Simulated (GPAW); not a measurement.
**Work function of 1T-CdBr2 monolayer at several levels**

Aim: the work function of both faces of 1T-CdBr2 monolayer, and its spread over functionals and bases. Where a layer proves gapped, the work function hangs on where the smearing puts the Fermi level, and the band edges take its place.

Method: GPAW, PAW setups; layer in a repeated cell with vacuum, relaxation of atoms and in-plane cell, in the first sound run; inputs show where later runs differ, in GPAW 26.7.0.

Most raw output is cut from this account.

## Step 1: Starting point

The cell holds 3 atoms: 2 Br and 1 Cd. Cell: a = 4.070 Å, b = 4.070 Å, c = 18.169 Å, α = 90.0°, β = 90.0°, γ = 120.0°. Vacuum lies along c.

## Step 2: Relaxing the atoms

Forces are removed first; all later runs use this geometry.

File run.py:

```python
import json
import numpy as np
from ase import Atoms
from ase.filters import FrechetCellFilter
from ase.optimize import BFGS
from gpaw import GPAW, PW

slab = Atoms(
    ['Br', 'Cd', 'Br'],
    positions=[
        [2.03500, 1.17491, 8.00000],
        [0.00000, 0.00000, 9.08449],
        [-0.00000, 2.34982, 10.16897]],
    cell=[[4.07, 0.0, 0.0], [-2.035, 3.52472, 0.0], [0.0, 0.0, 18.169]],
    pbc=[True, True, True])

slab.calc = GPAW(mode=PW(600), xc='PBE', kpts={'size': (9, 9, 1), 'gamma': True},
                 occupations={'name': 'fermi-dirac', 'width': 0.05}, nbands='160%',
                 convergence={'density': 1e-05}, maxiter=200,
                 symmetry={'tolerance': 1e-3}, txt='slab.txt')
result = {}
# The in-plane cell is free; stress needs a cell that repeats along all three vectors
path = []
opt = BFGS(FrechetCellFilter(slab, mask=[1, 1, 0, 0, 0, 1]), maxstep=0.2)
opt.attach(lambda: path.append((slab.get_potential_energy(), slab.positions.tolist(), slab.get_forces().tolist())))
result['relaxed'] = bool(opt.run(fmax=0.02, steps=45))
result['path'] = path
result['cell'] = slab.cell.tolist()
print('in-plane lattice', slab.cell.cellpar().round(4)[[0, 1, 5]])
energy = slab.get_potential_energy()
fermi = slab.calc.get_fermi_level()
v = slab.calc.get_electrostatic_potential().mean((0, 1)) - fermi
n = slab.calc.get_pseudo_density().mean((0, 1))
L = slab.cell[2, 2]
z = np.arange(len(v)) * L / len(v)
low, high = slab.positions[:, 2].min(), slab.positions[:, 2].max()
below, above = np.interp([low - 5.8, high + 5.8], z, v)
slopes = [np.interp(x, z, np.gradient(v, z)) for x in (low - 5.8, high + 5.8)]
eps = np.array([[slab.calc.get_eigenvalues(k, s) for k in range(len(slab.calc.get_ibz_k_points()))]
                for s in range(slab.calc.get_number_of_spins())]) - fermi
top, bottom = eps[eps < 0].max(), eps[eps > 0].min()
dipole = slab.get_dipole_moment()[2]
print(f'energy {energy:.4f} eV, Fermi level {fermi:.4f} eV, dipole {dipole:.5f} e A')
print(f'potential 5.8 A off the faces, from the Fermi level: lower {below:.4f} eV, upper {above:.4f} eV')
print(f'slope of the potential there: lower {slopes[0]:.5f}, upper {slopes[1]:.5f} eV/A')
print(f'nearest levels on the mesh: {top:.4f} and {bottom:.4f} eV')
print('magnetic moment', round(slab.get_magnetic_moment(), 3))
result.update(energy=energy, fermi=fermi, dipole=dipole, below=below, above=above, slopes=slopes, edges=[top, bottom],
              z=z.tolist(), v=v.tolist(), n=n.tolist(), positions=slab.positions.tolist(),
              forces=slab.get_forces(apply_constraint=False).tolist(), moments=slab.get_magnetic_moments().tolist())
json.dump(result, open('result.json', 'w'))
```

Launch:

```bash
> OMP_NUM_THREADS=1 OPENBLAS_NUM_THREADS=1 python run.py
```

Run time: 6.6 min. Hardware: 1 thread of Arm Neoverse V1, shared host; peak memory 0.39 GiB.

Numbers from this step:

- dipole along the normal: -3.52e-4 e·Å
- levels nearest the Fermi level on the mesh: -1.119, 2.117 eV from the Fermi level

The electrostatic potential energy of an electron (without an applied field's), less the Fermi level, planar mean by z:

```csv
z (Å),"electrostatic potential energy of an electron (without an applied field's), less the Fermi level, planar mean (eV)"
0,6.17
1,6.17
2,6.17
3,6.17
4,6.17
5,6.16
6,5.84
7,-0.959
8,-3.63
9,-9.39
10,-1.95
11,-4.41
12,5.61
13,6.15
14,6.17
15,6.17
16,6.17
17,6.17
18,6.17
```

Table of pseudo valence density, planar mean by z:

```csv
z (Å),"pseudo valence density, planar mean (e/Å³)"
0.00,0
0.52,0
1.04,0
1.38,0
1.90,0
2.42,0
2.94,9.6e-7
3.46,6.2e-6
3.81,1.8e-5
4.33,9.1e-5
4.85,4.6e-4
5.36,0.00239
5.88,0.0126
6.40,0.0646
6.75,0.167
7.27,0.284
7.79,0.313
8.31,0.308
8.82,0.636
9.17,0.818
9.69,0.338
10.21,0.325
10.73,0.273
11.25,0.232
11.59,0.107
12.11,0.0219
12.63,0.00415
13.15,8.0e-4
13.67,1.6e-4
14.19,3.0e-5
14.54,1.0e-5
15.05,2.2e-6
15.57,0
16.09,0
16.61,0
16.96,0
17.48,0
18.00,0
```

The relaxation lowered the energy of the cell by 1.43 eV (energies extrapolated to zero smearing; the optimiser's log prints free energies). The largest force left on a free atom is 0.0054 eV/Å.

## Step 3: Plane waves, PBE

The work function is the vacuum plateau of the electrostatic potential less the Fermi level; a dipole layer lets the two faces have plateaus of their own.

This step: GPAW, PAW setups; slab in vacuum (GPAW 26.7.0).

The cell differs from the one that the last finished run ended in (c 18.169 → 19.138 Å).

run.py, as its differences from that of step 2:

```diff
@@ -3,4 +3,2 @@
 from ase import Atoms
-from ase.filters import FrechetCellFilter
-from ase.optimize import BFGS
 from gpaw import GPAW, PW
@@ -10,21 +8,14 @@
     positions=[
-        [2.03500, 1.17491, 8.00000],
-        [0.00000, 0.00000, 9.08449],
-        [-0.00000, 2.34982, 10.16897]],
-    cell=[[4.07, 0.0, 0.0], [-2.035, 3.52472, 0.0], [0.0, 0.0, 18.169]],
-    pbc=[True, True, True])
+        [2.02820, 1.17098, 8.00000],
+        [-0.00000, -0.00000, 9.56899],
+        [0.00000, 2.34196, 11.13798]],
+    cell=[[4.05639, -0.0, 0.0], [-2.0282, 3.51293, 0.0], [0.0, 0.0, 19.138]],
+    pbc=[True, True, False])
 
-slab.calc = GPAW(mode=PW(600), xc='PBE', kpts={'size': (9, 9, 1), 'gamma': True},
+slab.calc = GPAW(mode=PW(400), xc='PBE', kpts={'size': (9, 9, 1), 'gamma': True},
                  occupations={'name': 'fermi-dirac', 'width': 0.05}, nbands='160%',
                  convergence={'density': 1e-05}, maxiter=200,
+                 poissonsolver={'dipolelayer': 'xy'},
                  symmetry={'tolerance': 1e-3}, txt='slab.txt')
 result = {}
-# The in-plane cell is free; stress needs a cell that repeats along all three vectors
-path = []
-opt = BFGS(FrechetCellFilter(slab, mask=[1, 1, 0, 0, 0, 1]), maxstep=0.2)
-opt.attach(lambda: path.append((slab.get_potential_energy(), slab.positions.tolist(), slab.get_forces().tolist())))
-result['relaxed'] = bool(opt.run(fmax=0.02, steps=45))
-result['path'] = path
-result['cell'] = slab.cell.tolist()
-print('in-plane lattice', slab.cell.cellpar().round(4)[[0, 1, 5]])
 energy = slab.get_potential_energy()
```

Run time: 18 s. Hardware: 1 thread; peak memory 0.2 GiB.

This step gave:

| Quantity | Value |
| --- | --- |
| dipole along the normal | -2.86e-4 e·Å |
| levels nearest the Fermi level on the mesh | -1.934, 1.298 eV from the Fermi level |
| upper work function | 5.356 eV |
| lower work function | 5.353 eV |
| upper ionisation energy | 7.290 eV |

Table of electrostatic potential energy of an electron (without an applied field's), less the Fermi level, planar mean by z:

```csv
z (Å),"electrostatic potential energy of an electron (without an applied field's), less the Fermi level, planar mean (eV)"
0.0,5.35
0.5,5.35
1.0,5.35
1.5,5.35
2.0,5.35
2.5,5.35
3.0,5.35
3.5,5.35
4.0,5.35
4.5,5.35
5.0,5.35
5.5,5.34
6.0,5.28
6.5,5.01
7.0,3.67
7.5,-2.10
8.0,-10.2
8.5,-4.22
9.0,-3.79
9.5,-10.2
10.0,-5.60
10.5,-2.88
11.0,-9.55
11.5,-4.90
12.0,2.76
12.5,4.82
13.0,5.25
13.5,5.33
14.0,5.35
14.5,5.36
15.0,5.36
15.5,5.36
16.0,5.36
16.5,5.36
17.0,5.36
17.5,5.36
18.0,5.36
18.5,5.36
19.0,5.36
```

Pseudo valence density, planar mean against z:

z (Å), pseudo valence density, planar mean (e/Å³) and a bar:
```
        4      0.000 
        5      0.000 
        6      0.004 
        7      0.091 ######
        8      0.279 ###################
        9      0.367 #########################
       10      0.445 ##############################
       11      0.290 ####################
       12      0.135 #########
       13      0.006 
       14      0.000 
       15      0.000
```

The layer is gapped, so the Fermi level lies somewhere inside the gap, set by smearing and numerics, and these work functions are no property of the material; the band edges below the vacuum level are. The potential is flat to 1.9e-5 eV/Å where it is read, so the vacuum is wide enough.

## Step 4: Self-consistent run: xc = "revPBE"

The same geometry under revPBE, to see how far the functional moves the levels against the vacuum.

run.py, as its differences from that of step 3:

```diff
@@ -14,3 +14,3 @@
 
-slab.calc = GPAW(mode=PW(400), xc='PBE', kpts={'size': (9, 9, 1), 'gamma': True},
+slab.calc = GPAW(mode=PW(400), xc='revPBE', kpts={'size': (9, 9, 1), 'gamma': True},
                  occupations={'name': 'fermi-dirac', 'width': 0.05}, nbands='160%',
```

It took 18 s on 1 thread; peak memory 0.2 GiB.

This step gave:

| Item | Value |
| --- | --- |
| levels nearest the Fermi level on the mesh | -1.960, 1.384 eV from the Fermi level |
| upper work function | 5.259 eV |
| lower work function | 5.256 eV |
| upper ionisation energy | 7.219 eV |

Table of electrostatic potential energy of an electron (without an applied field's), less the Fermi level, planar mean by z:

```csv
z (Å),"electrostatic potential energy of an electron (without an applied field's), less the Fermi level, planar mean (eV)"
0.0,5.26
0.5,5.26
1.0,5.26
1.5,5.26
2.0,5.26
2.5,5.26
3.0,5.26
3.5,5.26
4.0,5.26
4.5,5.26
5.0,5.25
5.5,5.24
6.0,5.18
6.5,4.91
7.0,3.58
7.5,-2.18
8.0,-10.2
8.5,-4.32
9.0,-3.90
9.5,-10.3
10.0,-5.71
10.5,-2.98
11.0,-9.64
11.5,-4.99
12.0,2.67
12.5,4.73
13.0,5.15
13.5,5.24
14.0,5.25
14.5,5.26
15.0,5.26
15.5,5.26
16.0,5.26
16.5,5.26
17.0,5.26
17.5,5.26
18.0,5.26
18.5,5.26
19.0,5.26
```

The pseudo valence density, planar mean by z:

z (Å), pseudo valence density, planar mean (e/Å³) and a bar from the least value:
```
     0.00      0.000 
     0.64      0.000 
     1.28      0.000 
     1.91      0.000 
     2.55      0.000 
     3.19      0.000 
     3.83      0.000 
     4.47      0.000 
     5.32      0.000 
     5.95      0.003 
     6.59      0.026 #
     7.23      0.166 #######
     7.87      0.276 ############
     8.51      0.323 ##############
     9.14      0.448 ###################
     9.78      0.695 ##############################
    10.42      0.308 #############
    11.06      0.281 ############
    11.70      0.244 ###########
    12.33      0.050 ##
    12.97      0.006 
    13.61      0.001 
    14.46      0.000 
    15.10      0.000 
    15.74      0.000 
    16.37      0.000 
    17.01      0.000 
    17.65      0.000 
    18.29      0.000 
    18.93      0.000
```

Force by atom:

```csv
atom,x (eV/Å),y (eV/Å),z (eV/Å),size
Br1,0.000,0.000,-0.154,0.154
Cd2,0.000,0.000,0.000,0.000
Br3,0.000,0.000,0.154,0.154
```

The highest filled level lies 1.96 eV under the Fermi level, so the ionisation energy from the upper face is 5.259 + 1.96 = 7.219 eV, against 7.290 eV in the base run.

## Step 5: Self-consistent run: xc = "LDA"

The same geometry under LDA, to see how far the functional moves the levels against the vacuum.

run.py, as its differences from that of step 4:

```diff
@@ -14,3 +14,3 @@
 
-slab.calc = GPAW(mode=PW(400), xc='revPBE', kpts={'size': (9, 9, 1), 'gamma': True},
+slab.calc = GPAW(mode=PW(400), xc='LDA', kpts={'size': (9, 9, 1), 'gamma': True},
                  occupations={'name': 'fermi-dirac', 'width': 0.05}, nbands='160%',
```

It took 17 s on 1 thread; peak memory 0.19 GiB.

Numbers from this step:

| Quantity | Value |
| --- | --- |
| dipole along the normal | -2.87e-4 e·Å |
| levels nearest the Fermi level on the mesh | -1.854, 1.141 eV from the Fermi level |
| upper work function | 5.626 eV |
| lower work function | 5.624 eV |
| upper ionisation energy | 7.481 eV |

The highest filled level lies 1.85 eV under the Fermi level, so the ionisation energy from the upper face is 5.626 + 1.85 = 7.481 eV, against 7.290 eV in the base run.

## Step 6: Self-consistent run: xc = "vdW-DF2"

The same geometry under vdW-DF2, to see how far the functional moves the levels against the vacuum (the van der Waals functionals take revPBE setups).

run.py, as its differences from that of step 5:

```diff
@@ -14,3 +14,3 @@
 
-slab.calc = GPAW(mode=PW(400), xc='LDA', kpts={'size': (9, 9, 1), 'gamma': True},
+slab.calc = GPAW(mode=PW(400), xc='vdW-DF2', kpts={'size': (9, 9, 1), 'gamma': True},
                  occupations={'name': 'fermi-dirac', 'width': 0.05}, nbands='160%',
```

The job ended after 28 s (1 thread; peak memory 0.39 GiB).

Numbers from this step:

```yaml
dipole_along_the_normal: -2.86e-4 e·Å
levels_nearest_the_fermi_level_on_the_mesh: -2.051, 0.9713 eV from the Fermi level
upper_work_function: 5.564 eV
lower_work_function: 5.561 eV
upper_ionisation_energy: 7.615 eV
```

Electrostatic potential energy of an electron (without an applied field's), less the Fermi level, planar mean against z:

```csv
z (Å),"electrostatic potential energy of an electron (without an applied field's), less the Fermi level, planar mean (eV)"
0.0,5.56
0.5,5.56
1.0,5.56
1.5,5.56
2.0,5.56
2.5,5.56
3.0,5.56
3.5,5.56
4.0,5.56
4.5,5.56
5.0,5.56
5.5,5.54
6.0,5.47
6.5,5.17
7.0,3.75
7.5,-2.10
8.0,-10.2
8.5,-4.37
9.0,-4.01
9.5,-10.5
10.0,-5.83
10.5,-3.05
11.0,-9.64
11.5,-4.92
12.0,2.82
12.5,4.96
13.0,5.43
13.5,5.54
14.0,5.56
14.5,5.56
15.0,5.56
15.5,5.56
16.0,5.56
16.5,5.56
17.0,5.56
17.5,5.56
18.0,5.56
18.5,5.56
19.0,5.56
```

The highest filled level lies 2.05 eV under the Fermi level, so the ionisation energy from the upper face is 5.564 + 2.05 = 7.615 eV, against 7.290 eV in the base run.

## Step 7: Self-consistent run: xc = "RPBE"

The same geometry under RPBE, to see how far the functional moves the levels against the vacuum.

run.py, as its differences from that of step 6:

```diff
@@ -14,3 +14,3 @@
 
-slab.calc = GPAW(mode=PW(400), xc='vdW-DF2', kpts={'size': (9, 9, 1), 'gamma': True},
+slab.calc = GPAW(mode=PW(400), xc='RPBE', kpts={'size': (9, 9, 1), 'gamma': True},
                  occupations={'name': 'fermi-dirac', 'width': 0.05}, nbands='160%',
```

It took 19 s on 1 thread; peak memory 0.2 GiB.

This step gave:

```yaml
levels_nearest_the_fermi_level_on_the_mesh: -1.965, 1.395 eV from the Fermi level
upper_work_function: 5.264 eV
lower_work_function: 5.262 eV
upper_ionisation_energy: 7.230 eV
```

The highest filled level lies 1.97 eV under the Fermi level, so the ionisation energy from the upper face is 5.264 + 1.97 = 7.230 eV, against 7.290 eV in the base run.

## Step 8: OptPBE vdW: xc = "optPBE-vdW"

The same geometry under optPBE-vdW, to see how far the functional moves the levels against the vacuum (the van der Waals functionals take revPBE setups).

run.py, as its differences from that of step 7:

```diff
@@ -14,3 +14,3 @@
 
-slab.calc = GPAW(mode=PW(400), xc='RPBE', kpts={'size': (9, 9, 1), 'gamma': True},
+slab.calc = GPAW(mode=PW(400), xc='optPBE-vdW', kpts={'size': (9, 9, 1), 'gamma': True},
                  occupations={'name': 'fermi-dirac', 'width': 0.05}, nbands='160%',
```

Elapsed: 27 s, on 1 thread; peak memory 0.39 GiB.

Numbers from this step:

* levels nearest the Fermi level on the mesh: -2.026, 1.193 eV from the Fermi level
* upper work function: 5.479 eV
* lower work function: 5.476 eV
* upper ionisation energy: 7.505 eV

The highest filled level lies 2.03 eV under the Fermi level, so the ionisation energy from the upper face is 5.479 + 2.03 = 7.505 eV, against 7.290 eV in the base run.

## Step 9: Real-space grid: mode = "fd"

A real-space grid is a second complete basis, so it checks the plane-wave result.

run.py, as its differences from that of step 8:

```diff
@@ -3,3 +3,3 @@
 from ase import Atoms
-from gpaw import GPAW, PW
+from gpaw import GPAW
 
@@ -14,3 +14,3 @@
 
-slab.calc = GPAW(mode=PW(400), xc='optPBE-vdW', kpts={'size': (9, 9, 1), 'gamma': True},
+slab.calc = GPAW(mode='fd', h=0.18, xc='PBE', kpts={'size': (9, 9, 1), 'gamma': True},
                  occupations={'name': 'fermi-dirac', 'width': 0.05}, nbands='160%',
```

Wall time 71 s (1 thread); peak memory 0.48 GiB.

Numbers from this step:

```yaml
dipole_along_the_normal: -2.12e-4 e·Å
levels_nearest_the_fermi_level_on_the_mesh: -2.079, 1.157 eV from the Fermi level
upper_work_function: 5.211 eV
lower_work_function: 5.209 eV
upper_ionisation_energy: 7.290 eV
```

The electrostatic potential energy of an electron (without an applied field's), less the Fermi level, planar mean by z:

```csv
z (Å),"electrostatic potential energy of an electron (without an applied field's), less the Fermi level, planar mean (eV)"
0.0,5.21
0.5,5.21
1.0,5.21
1.5,5.21
2.0,5.21
2.5,5.21
3.0,5.21
3.5,5.21
4.0,5.21
4.5,5.21
5.0,5.21
5.5,5.19
6.0,5.14
6.5,4.86
7.0,3.53
7.5,-2.23
8.0,-10.3
8.5,-4.36
9.0,-3.91
9.5,-10.4
10.0,-5.74
10.5,-3.02
11.0,-9.75
11.5,-5.04
12.0,2.61
12.5,4.68
13.0,5.10
13.5,5.19
14.0,5.21
14.5,5.21
15.0,5.21
15.5,5.21
16.0,5.21
16.5,5.21
17.0,5.21
17.5,5.21
18.0,5.21
18.5,5.21
19.0,5.21
```

The highest filled level lies 2.08 eV under the Fermi level, so the ionisation energy from the upper face is 5.211 + 2.08 = 7.290 eV, against 7.290 eV in the base run.

[end of part 1 of 2]

[Logs are printed without paths, hosts, clocks, repeated set-up lines and the standing remarks that a program may print on its own settings, such as how far it seeks lower states.]

[Hosts, paths, dates, database ids (printed as entryN), source tags and the programs' standing remarks are cut or masked in the printed files.]
